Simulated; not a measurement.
# 1T-GeI2 monolayer in a perpendicular field, part 3 of 3

Wanted: the out-of-plane response of the 1T-GeI2 monolayer. A positive field points along +c.

Plane-wave DFT, PBE-D4, built-in PAW (the session's first sound run).

So far. Step 6 (Atoms held, field 0.5 V/Å): The dipole is 0.242 e·Å, and the gap 2.144 eV. Step 7 (Single point, field -0.3 V/Å): The dipole is -0.145 e·Å, and the gap 2.146 eV.

## (8) Response, atoms held

This step: plane-wave DFT, PBE-D4, built-in PAW; response to a field along the normal, atoms held.

The dipoles give the slope, and the difference of two potentials shows where the field is screened.

Numbers from this step:

- equivalent conductor thickness p/(ε₀AE): 5.700 Å
- distance between the outer atoms: 3.524 Å

Dipole of the cell against applied field:

```
applied field (V/Å)  dipole of the cell (e·Å)
             -0.300                    -0.145
             -0.100                   -0.0483
              0.000                    3.3e-6
              0.100                    0.0483
              0.500                     0.242
```

Local field over the applied field, running mean. From the potentials at -0.1 and 0.1 V/Å; running mean over 2.5 Å. The local field over applied field by z:

z (Å), local field over applied field and a bar:
```
      4.5      0.998 ##############################
      5.0      0.995 ##############################
      5.5      0.986 ##############################
      6.0      0.960 #############################
      6.5      0.898 ###########################
      7.0      0.782 #######################
      7.5      0.624 ##################
      8.0      0.448 #############
      8.5      0.282 #######
      9.0      0.152 ###
      9.5      0.084 #
     10.0      0.060 
     10.5      0.053 
     11.0      0.053 
     11.5      0.059 
     12.0      0.082 #
     12.5      0.147 ###
     13.0      0.274 #######
     13.5      0.440 ############
     14.0      0.616 ##################
     14.5      0.776 #######################
     15.0      0.894 ###########################
     15.5      0.958 #############################
     16.0      0.985 ##############################
     16.5      0.995 ##############################
     17.0      0.998 ##############################
```

Electrons, planar mean, per unit field. Induced electron density against z:

```
z (Å)  induced electron density (e/Å³ per V/Å)
  4.5                                   6.0e-6
  5.0                                   2.0e-5
  5.5                                   6.3e-5
  6.0                                   1.9e-4
  6.5                                   5.2e-4
  7.0                                  0.00131
  7.5                                  0.00270
  8.0                                  0.00327
  8.5                                  0.00159
  9.0                                   8.6e-4
  9.5                                   1.9e-4
 10.0                                  -3.0e-4
 10.5                                  -4.0e-4
 11.0                                   3.8e-4
 11.5                                   3.2e-4
 12.0                                  -2.0e-4
 12.5                                  -7.8e-4
 13.0                                 -0.00153
 13.5                                 -0.00323
 14.0                                 -0.00276
 14.5                                 -0.00136
 15.0                                  -5.5e-4
 15.5                                  -2.0e-4
 16.0                                  -6.6e-5
 16.5                                  -2.1e-5
 17.0                                  -6.4e-6
```

The smaller of the gaps on the path and on the k-mesh, counted as 0 under 0.03 eV. The gap stays at 2.15 eV for applied field from -0.3 to 0.5 V/Å.

By hand: between -0.1 and 0.1 V/Å the dipole changes by 0.09659 e·Å, a slope of 0.4829 e·Å²/V. A perfect conductor of thickness t has p = ε₀AEt, so t = 180.95 × 0.4829 / 15.331 = 5.70 Å (e/ε₀ = 180.95 V·Å, A in Å²).

The induced dipole is that of a conductor 5.70 Å thick.

## (9) With spin-orbit coupling

This step: plane-wave DFT, PBE, fully relativistic PAW with spin-orbit coupling.

Heavy atoms split their bands by spin-orbit coupling, so this run uses fully relativistic files and two-component states.

File input.yaml:

```yaml
crystal:
  lattice:
    - [4.2075022518, 0.0, 0.0]
    - [-2.1037511259, 3.6438038365, 0.0]
    - [0.0, 0.0, 21.5237197264]
  atoms:
    - { symbol: I, position: [0.6666666667, 0.3333333333, 0.4181433374] }
    - { symbol: Ge, position: [0.0, 0.0, 0.5] }
    - { symbol: I, position: [0.3333333333, 0.6666666667, 0.5818566626] }
kpoints:
  mp_grid: { grid: [12, 12, 1] }
  band_path:
    path: [[0, 0, 0], [0.5, 0, 0], [0.33333333, 0.33333333, 0], [0, 0, 0]]
    npoints: 16
hamiltonian:
  xc: pbe
  pseudopotentials: { kind: paw_fr }
magnetization:
  noncollinear: true
  spin_orbit: true
scf:
  occupations: { method: fermi_dirac, width: 0.05 }
  convergence: { dr2_threshold: 1.0e-09 }
efield:
  axis: 3
  dipole_correction: true
  ramp_position: 0.97
  ramp_width: 0.06
  amplitude: 0
output:
  write_potential: true
  write_density: true
  volumetric_format: npy
```

Run with:

```
> dft run input.yaml --threads 4 --pin off --max-ram 6144MiB --backend cpu --events-out ev --progress --plain --runs-dir out
```

Numbers of over 12 decimals in the logs are rounded to 6 here.

What it wrote:

```text
[...]
non-collinear run that drives no moment, with spin-orbit: no starting moment large enough to seed its density (crystal.atoms[].spin), no starting occupations that ask for one, no magnetisation constraint and no magnetic field, so the semilocal B_xc is pinned to zero
Crystal: 3 atoms, lattice volume = 329.987 Å³
Basis set: ecut = 420 eV, 6365 PW (Γ)
Bands: 58, of which v1, the nominal top of the filled ones, is band 48 counted from 1 (47 counted from 0)
Symmetry: 6 space group operations + 6 with time reversal
k-points: 19 of 144 (time reversal used)
Projection manifold: j_resolved (fully-relativistic pseudo-atomic orbitals)
[...]
SCF iter   1: F=—  HF=-19328.057480 eV  |F-HF|=—  |Δ(HF+E_count)|=         —  Δρ=6.85e-3  dr2=2.78e-1  dr2_m=0.00e0 (ungated)  ethr=6.20e-4  |M|=0.00e0 ∫|m|=0.00e0 μB  |m|>n=0.0e0 m-floor=0.0e0 τ_xc=0.0e0  β_m=0.30  p=0.000 e·Å  D=1.51e-14 V/Å  ΔV_dip=-0.00 eV  dr2_dipole=1.46e-12  V_vac-E_F(+/−)=4.74/4.74 eV  ⟨swp⟩=2.2  Hψ=8129  notcnv=0
[...]
spin=Noncollinear: Resta preconditioning applied to the charge; magnetization (m_x, m_y, m_z) channels mix plain (no charge-response kernel on spin).
SCF iter   2: F=—  HF=-19328.010482 eV  |F-HF|=—  |Δ(HF+E_count)|=   4.70e-2  Δρ=4.41e-3  dr2=7.59e-2  dr2_m=0.00e0 (ungated)  ethr=5.79e-4  |M|=0.00e0 ∫|m|=0.00e0 μB  |m|>n=0.0e0 m-floor=0.0e0 τ_xc=0.0e0  β_m=0.45  p=0.000 e·Å  D=2.37e-7 V/Å  ΔV_dip=-0.00 eV  dr2_dipole=1.37e-13  V_vac-E_F(+/−)=4.78/4.78 eV  ⟨swp⟩=3.0  Hψ=1456  notcnv=0
[...]
SCF iter  11: F=-19328.007055 eV  HF=-19328.007055 eV  |F-HF|=2.18e-11  |Δ(HF+E_count)|=  1.71e-10  Δρ=1.54e-7  dr2=8.73e-11  dr2_m=0.00e0 (ungated)  ethr=2.08e-12  |M|=0.00e0 ∫|m|=0.00e0 μB  |m|>n=0.0e0 m-floor=0.0e0 τ_xc=0.0e0  p=-0.000 e·Å  D=-1.78e-7 V/Å  ΔV_dip=0.00 eV  dr2_dipole=5.33e-12  V_vac-E_F(+/−)=4.60/4.60 eV  ⟨swp⟩=13.6  Hψ=3931  notcnv=0
SCF 1 converged in 11 iterations: F = -19328.007055 eV  dr2 = 8.73e-11
[...]
SCF converged after 11 iterations
Magnetization: |M| = 0.0000 μB,  M = (+0.0000, +0.0000, +0.0000) μB
Absolute magnetization: 0.0000 μB (∫|m|)
  site 0: m = (+0.0000, +0.0000, +0.0000) μB, |m| = 0.0000 μB  (R = 1.24 Å)
  site 1: m = (+0.0000, +0.0000, +0.0000) μB, |m| = 0.0000 μB  (R = 1.24 Å)
  site 2: m = (+0.0000, +0.0000, +0.0000) μB, |m| = 0.0000 μB  (R = 1.24 Å)
Free energy (F): -19328.007055 eV
[...]
Internal energy: -19328.007055 eV  (E = F + TS)
E sigma→0 (E₀):  -19328.007055 eV
Fermi energy:    -0.905429 eV
Dipole field:    D = 0.000002 V/Å  (p = 0.000004 e·Å, saw-weighted, corrected)
Work function:   Φ+ = 4.6044 eV   Φ− = 4.6044 eV
[...]
--- Band table (eV; the first three rows and the last of 19) ---
  k-point 0: bands = [... 44 lower, -2.5652, -2.5652, -2.4238, -2.4238, 0.0466, 0.0466, 0.5561, 0.5561, ... 6 higher]
  k-point 1: bands = [... 44 lower, -2.7261, -2.7261, -2.1394, -2.1394, 0.2894, 0.2894, 0.6602, 0.6602, ... 6 higher]
  k-point 2: bands = [... 44 lower, -2.8138, -2.8138, -2.0001, -2.0001, 0.4469, 0.4469, 0.9845, 0.9845, ... 6 higher]
  k-point 18: bands = [... 44 lower, -3.4908, -3.4908, -2.3993, -2.3993, 1.4561, 1.4561, 1.4706, 1.4706, ... 6 higher]
```

Elapsed: 99 s, on 4 threads of Intel Xeon at 2.70GHz, shared host; peak memory 1.9 GiB.

Numbers from this step:

- gap on the k-mesh: 2.041 eV
- dipole along the normal: 4.08e-6 e·Å
- gap along the path: 2.035 eV
- smallest direct gap along the path: 2.405 eV
- ionisation energy, upper face: 5.687 eV
- electron affinity, upper face: 3.652 eV
- gap, the smaller of path and mesh: 2.035 eV

The electronic bands at the labelled points (eV, zero at the Fermi level of the run, which the smearing sets inside the gap):

```
  point  band 45  band 46  band 47  band 48  band 49  band 50  band 51  band 52
      Γ    -1.66    -1.66    -1.52    -1.52     0.95     0.95     1.46     1.46
halfway    -1.97    -1.97    -1.31    -1.31     1.53     1.53     2.13     2.13
      M    -2.17    -2.17    -1.90    -1.90     1.69     1.69     2.38     2.38
halfway    -2.39    -2.39    -1.60    -1.60     2.15     2.15     2.44     2.44
      K    -2.59    -2.59    -1.49    -1.49     2.36     2.36     2.38     2.38
halfway    -2.22    -2.22    -1.21    -1.21     1.77     1.77     2.24     2.24
      Γ    -1.66    -1.66    -1.52    -1.52     0.95     0.95     1.46     1.46
```

The gap is 2.03 eV, with the valence edge 5.69 eV and the conduction edge 3.65 eV under the upper vacuum level.

## (10) With spin-orbit coupling, field -0.2 V/Å

The same in a field along the normal.

input.yaml: that of step 9 with these lines changed.

```diff
@@ -11,5 +11,3 @@
   mp_grid: { grid: [12, 12, 1] }
-  band_path:
-    path: [[0, 0, 0], [0.5, 0, 0], [0.33333333, 0.33333333, 0], [0, 0, 0]]
-    npoints: 16
+  band_path: { path: [[0, 0, 0], [0.12, 0, 0]], npoints: 24 }
 hamiltonian:
@@ -28,3 +26,3 @@
   ramp_width: 0.06
-  amplitude: 0
+  amplitude: -0.2
 output:
```

What it wrote:

```text
[...]
Crystal: 3 atoms, lattice volume = 329.987 Å³
Basis set: ecut = 420 eV, 6365 PW (Γ)
Bands: 58, of which v1, the nominal top of the filled ones, is band 48 counted from 1 (47 counted from 0)
Symmetry: 6 space group operations + 6 with time reversal
k-points: 19 of 144 (time reversal used)
[...]
k-point 1: bands = [... 44 lower, -2.7344, -2.7204, -2.1459, -2.1360, 0.2840, 0.2904, 0.6530, 0.6628, ... 6 higher]
  k-point 2: bands = [... 44 lower, -2.8217, -2.8091, -2.0059, -1.9977, 0.4428, 0.4453, 0.9815, 0.9832, ... 6 higher]
  k-point 18: bands = [... 44 lower, -3.5003, -3.4847, -2.4028, -2.3995, 1.4513, 1.4562, 1.4636, 1.4730, ... 6 higher]
[key lines of the parts left out:]
SCF converged after 10 iterations
Magnetization: |M| = 0.0000 μB,  M = (+0.0000, +0.0000, +0.0000) μB
Free energy (F): -19328.016733 eV
Fermi energy:    -0.907258 eV
Dipole field:    D = -0.053071 V/Å  (p = -0.096782 e·Å, saw-weighted, corrected)
```

Wall time 79 s (4 threads); peak memory 2 GiB.

Numbers from this step:

| Property | Result |
| --- | --- |
| gap on the k-mesh | 2.035 eV |
| dipole along the normal | -0.09678 e·Å |
| gap along the path | 2.071 eV |
| smallest direct gap along the path | 2.401 eV |

The dipole is -0.0968 e·Å, and the gap 2.035 eV.

## (11) Varying the input

This step: plane-wave DFT, PBE-D4, built-in PAW.

A run with a changed input: it repeats the earlier run at 0.1 V/Å with efield.dipole_correction from true to false.

input.yaml, the sections that differ from step 10:

```yaml
kpoints:
  mp_grid: { grid: [12, 12, 1] }
  band_path:
    path: [[0, 0, 0], [0.5, 0, 0], [0.33333333, 0.33333333, 0], [0, 0, 0]]
    npoints: 16
hamiltonian:
  xc: pbe
  dispersion: d4
scf:
  occupations: { method: fermi_dirac, width: 0.05 }
  convergence: { dr2_threshold: 1.0e-10 }
efield:
  axis: 3
  dipole_correction: false
  ramp_position: 0.97
  ramp_width: 0.06
  amplitude: 0.1
# crystal, output: as in step 10
# magnetization: removed
```

What it wrote:

```text
[...]
Crystal: 3 atoms, lattice volume = 329.987 Å³
Basis set: ecut = 420 eV, 6365 PW (Γ)
Bands: 29, of which v1, the nominal top of the filled ones, is band 24 counted from 1 (23 counted from 0)
Symmetry: 6 space group operations
k-points: 19 of 144 (time reversal used)
[...]
SCF iter   1: F=—  HF=-19322.618713 eV  |F-HF|=—  |Δ(HF+E_count)|=         —  Δρ=1.68e-3  dr2=1.20e-1  ethr=1.77e-3  p=0.000 e·Å  V_vac-E_F(+/−)=5.74/3.78 eV  ⟨swp⟩=9.7  Hψ=2994  notcnv=0
[...]
SCF iter  10: F=-19322.603276 eV  HF=-19322.603276 eV  |F-HF|=1.26e-9  |Δ(HF+E_count)|=   6.94e-9  Δρ=1.40e-7  dr2=6.42e-11  ethr=1.00e-12  p=0.066 e·Å  V_vac-E_F(+/−)=5.53/3.65 eV  ⟨swp⟩=9.8  Hψ=2377  notcnv=0
SCF 1 converged in 10 iterations: F = -19322.603276 eV  dr2 = 6.42e-11
[...]
SCF converged after 10 iterations
Free energy (F): -19322.603276 eV
[...]
Internal energy: -19322.603276 eV  (E = F + TS)
E sigma→0 (E₀):  -19322.603276 eV
Fermi energy:    -0.936720 eV
Dipole field:    D = 0.036024 V/Å  (p = 0.065693 e·Å, saw-weighted)
Work function:   not extracted (applied field tilts the vacuum); planar V_es + V_field profile in the machine report
[...]
--- Band table (eV; the first three rows and the last of 19) ---
  k-point 0: bands = [... 20 lower, -3.1618, -2.9185, -2.9185, -2.6281, 0.0760, 0.6482, 0.6482, 2.8452, ... 1 higher]
  k-point 1: bands = [... 20 lower, -3.3325, -3.1848, -2.8662, -2.2687, 0.3267, 0.6654, 0.7390, 2.9373, ... 1 higher]
  k-point 2: bands = [... 20 lower, -3.6339, -3.5951, -2.8699, -2.1048, 0.4586, 0.9586, 1.1652, 3.1590, ... 1 higher]
  k-point 18: bands = [... 20 lower, -5.2242, -3.5837, -3.5661, -2.4533, 1.4491, 1.4507, 1.9634, 5.0680, ... 1 higher]
```

Elapsed: 16 s, on 4 threads; peak memory 0.69 GiB; 57 s of CPU time.

```
                               quantity  this run  earlier run  difference
          dipole along the normal (e·Å)   0.06569      0.04829       0.017
                gap along the path (eV)     2.147        2.147     -1.2e-4
smallest direct gap along the path (eV)     2.539        2.539     -2.1e-4
                 gap on the k-mesh (eV)     2.166        2.166     -1.2e-4
```

With the dipole correction off, the periodic images add a field of their own to the typed one.

What moves beyond 0.01 in its unit (for the dipole 0.5 % and 5e-5 e·Å): dipole along the normal (+0.0174 e·Å).

These numbers are not those of the isolated slab.

## (12) A changed input

An input spoilt on purpose, to show how the run answers: it repeats the earlier run at 0.1 V/Å with efield.axis from 3 to 2, and scf.max_iter set to 60.

input.yaml: that of step 11 with these lines changed.

```diff
@@ -20,5 +20,6 @@
   convergence: { dr2_threshold: 1.0e-10 }
+  max_iter: 60
 efield:
-  axis: 3
-  dipole_correction: false
+  axis: 2
+  dipole_correction: true
   ramp_position: 0.97
```

What it wrote:

```text
Engine: dft, x86_64-unknown-linux-gnu
Pseudopotentials: kind: paw
Pseudopotential: I, paw, valence charge 17, recommended cutoff 420 eV (normal), I.paw
Pseudopotential: Ge, paw, valence charge 14, recommended cutoff 420 eV (normal), Ge.paw
Functional definition: PBE
  parameter kappa = 0.804
  parameter beta = 0.066725
  exchange = pbe_x(kappa = kappa, mu = beta*pi^2/3)
  correlation = pbe_c(beta = beta)
Crystal: 3 atoms, lattice volume = 329.987 Å³
Basis set: ecut = 420 eV, 6365 PW (Γ)
Bands: 29, of which v1, the nominal top of the filled ones, is band 24 counted from 1 (23 counted from 0)
Symmetry: 2 space group operations
k-points: 43 of 144 (time reversal used)
Non-local potential: I, projectors of the file, l = 0: 2, l = 1: 2, l = 2: 2, l = 3: 2
Non-local potential: Ge, projectors of the file, l = 0: 2, l = 1: 2, l = 2: 3, l = 3: 1
PAW form: soft (Blöchl's): semilocal exchange-correlation on the pseudo side does not see the compensation charge
PAW one-centre angular grid: I, 590 points (default); XC on 64 Gauss nodes
PAW one-centre angular grid: Ge, 590 points (default); XC on 64 Gauss nodes
Initial density: superposition of atomic densities (neutral atoms: chi_scale 0, normalization atom, screened)
Initial wavefunctions: pseudopotential atomic-orbital guess
Functional: x = pbe(κ = 0.804, μ = 0.219515), c = pbe(β = 0.066725)
Error: efield: ion 1 (Ge) at fractional coordinate 0.0000 along the field axis lies inside the sawtooth ramp with 2 of the planes that the density is read on at each end, [0.9033, 0.0967] — the ramp must sit in vacuum (an ion there feels the fictitious reversed slope); set or move the ramp (efield.ramp_position / ramp_width) or move the geometry
```

Wall time 0.62 s (4 threads); peak memory 0.44 GiB.

The program refused the input before any cycle.

The program's message: “Error: efield: ion 1 (Ge) at fractional coordinate 0.0000 along the field axis lies inside the sawtooth ramp with 2 of the planes that the density is read on at each end, [0.9033, 0.0967] — the ramp m …”

The fault put into the input: the field along an axis without vacuum.

## (13) What came out

| Quantity | Value |
| --- | --- |
| gap without field | 2.15 eV |
| ionisation energy, upper face | 5.77 eV |
| electron affinity, upper face | 3.63 eV |
| equivalent conductor thickness, atoms held | 5.70 Å |

What this shows: The induced dipole equals that of a perfect conductor 5.70 Å thick, while the outer atoms lie 3.52 Å apart; an out-of-plane ε follows only once a thickness t is chosen, by 1 − 1/ε = 5.70 Å / t. The gap stays within 0.01 eV of 2.15 eV over the fields run, up to 0.5 V/Å in size. Semilocal functionals give gaps that are too small, and excitons are not included. The field series itself is without spin-orbit coupling.

[Logs are printed without paths, hosts, clocks, repeated set-up lines and the standing remarks that a program may print on its own settings, such as how far it seeks lower states.]

[Hosts, paths, dates, database ids (printed as entryN), source tags and the programs' standing remarks are cut or masked in the printed files.]

[Maps of the electrostatic potential energy from the program leave out the sawtooth potential of an applied field or a dipole correction, so their vacuum need not be flat; planar profiles and work functions include it.]
